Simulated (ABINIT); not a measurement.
Computed results, one entry a study.

TlSnH3 (Pm-3m): zone-centre phonons. Symmetry: Pm-3m, No. 221, cubic system. The conventional cell has a = 4.087 Å, b = 4.087 Å, c = 4.087 Å, α = 90.00°, β = 90.00°, γ = 90.00°. Tl has 12 H at 2.89 Å nearest. Nearest to Sn lie 6 H at 2.04 Å. Nearest to H lie 2 Sn at 2.04 Å. Farther neighbours are not listed. The calculation used DFT LDA, scalar-relativistic, plane waves, HGH norm-conserving pseudopotentials in ABINIT 10.8.3, with cutoff 35 Ha, 6×6×6 k-mesh, nonlocal form Legendre, methfessel-paxton occupations, smearing width 0.01 Ha, q point (0, 0, 0), tolvrs 1.00e-10 in one of its runs. The space group after relaxation is Pm-3m. The volume per atom is 13.7 Å³ and the highest optical zone-centre mode (no LO-TO term) is 336.8 cm⁻¹. The lowest optical zone-centre mode is -487.7 cm⁻¹ and for “imaginary optical modes at the zone centre (no q mesh in this session)” the answer is yes. At the LDA level the optical modes of TlSnH3 (Pm-3m) at the zone centre run from 488i to 337 cm⁻¹, so the structure is a saddle point, with 3 modes beyond 10i cm⁻¹ there. The base run prints -0.40 GPa, mostly the error of a finite basis; the relaxation, with a smoothed and higher cutoff, had brought the cell to rest. The structure was built from a prototype and need not be the compound's stable phase. The program's warnings: Pseudopotential file pspxc: 1, not equal TO input ixc: 7 
. These are harmonic frequencies at zero temperature: anharmonic shifts and linewidths and thermal expansion are left out. Spin-orbit coupling is left out, which can matter for the heavy elements here. The HGH files keep few electrons and have no core correction, which is cheap but rough for Sn and Tl. In a metal the frequencies hang on the k mesh and the smearing, most of all near Kohn anomalies.

```xyz
5
Lattice="4.0867 0.0000 0.0000 0.0000 4.0867 0.0000 0.0000 0.0000 4.0867" Properties=species:S:1:pos:R:3 pbc="T T T"
Tl    0.0000    0.0000    0.0000
Sn    2.0433    2.0433    2.0433
H     2.0433    2.0433    0.0000
H     2.0433    0.0000    2.0433
H     0.0000    2.0433    2.0433
```

Measured cost of this study's runs, whether or not they are used above (ABINIT, LDA, TlSnH3, 5 atoms), on shared hosts:

| run | k-mesh | cutoff | hardware | runs | wall time |
| --- | --- | --- | --- | --- | --- |
| single point | 4×4×4 | 35 Ha | 2 MPI ranks of Arm Neoverse V1 | 1 | 10 s |
| relax cell and atoms | 4×4×4 | 35 Ha | 2 MPI ranks of Arm Neoverse V1 | 2 | 8.9 s to 2 min each |
| relax cell and atoms | 6×6×6 | 43 Ha | 2 MPI ranks of Arm Neoverse V1 | 1 | 59 s |
| single point | 6×6×6 | 35 Ha | 2 MPI ranks of Arm Neoverse V1 | 1 | 18 s |
| zone-centre linear response | 6×6×6 | 35 Ha | 2 MPI ranks of Arm Neoverse V1 | 1 | 2 min |
| zone-centre analysis | 6×6×6 | 35 Ha | 1 thread of Arm Neoverse V1 | 1 | 0.51 s |

Each time is that of one step. Some steps read the files of earlier runs, which need not all be listed here.

[Host names and launcher messages were left out of these logs when they were recorded.]

[Logs are printed without paths, hosts, clocks, repeated set-up lines and the standing remarks that a program may print on its own settings, such as how far it seeks lower states.]

[Hosts, paths, dates, database ids (printed as entryN), source tags and the programs' standing remarks are cut or masked in the printed files.]
